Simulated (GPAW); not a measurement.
```
Geometry or basis: what sets the conductance of a Fe chain with a Cl atom on top
1.0
     9.00000    0.00000    0.00000
     0.00000    9.00000    0.00000
     0.00000    0.00000   29.38000
Fe Cl
13 1
Direct
  0.50000 0.50000 0.03846
  0.50000 0.50000 0.11538
  0.50000 0.50000 0.19231
  0.50000 0.50000 0.26923
  0.50000 0.50000 0.34615
  0.53340 0.50000 0.43005
  0.40502 0.50000 0.50000
  0.53340 0.50000 0.56995
  0.50000 0.50000 0.65385
  0.50000 0.50000 0.73077
  0.50000 0.50000 0.80769
  0.50000 0.50000 0.88462
  0.50000 0.50000 0.96154
  0.68856 0.50000 0.50000
# method: GPAW LCAO, PAW setups; Landauer transmission from Green's functions with principal layers (ASE), zero bias (and 2 further levels or steps)
# program: GPAW 26.7.0
# settings of one run: DZP basis, PBE, grid spacing 0.18 Å, smearing width 0.1 eV, energies (-2, 2, 0.025) eV, broadening 0.0001 eV, 1×1×3 SCF mesh, 17 k-points along the leads, period 6.78 Å, temperature 300 K, bias (0.1, 0.2, 0.5, 1, 1.5, 2) V, collinear spin, starting moments on Fe, summing to 39 μB
# cost: 7 runs, 75 min in all on 1 thread of Arm Neoverse V1, shared host (the runs of this entry)
# notes: The leads kept an estimated spacing and the cell its length, so the junction may be under some tension or compression. The geometry comes from the orbital basis, which tends to overbind, and kept the symmetry of the start, so a structure of lower symmetry may lie lower. The currents use the zero-bias T(E) throughout, which holds only while the bias is small against the distance to the nearest feature. One magnetic start was tried; another order may lie lower. Within about eight thermal energies of the Fermi level ln T(E) bends sharply from one computed energy to the next, or the lead’s channel count changes, so the thermal averages, above all the thermopower, rest on an interpolation that may be rough.
# conductance: 0.916 G₀
# transmission at the Fermi level, mean of the spins: 0.848
```

[Logs are printed without paths, hosts, clocks, repeated set-up lines and the standing remarks that a program may print on its own settings, such as how far it seeks lower states.]

[Hosts, paths, dates, database ids (printed as entryN), source tags and the programs' standing remarks are cut or masked in the printed files.]
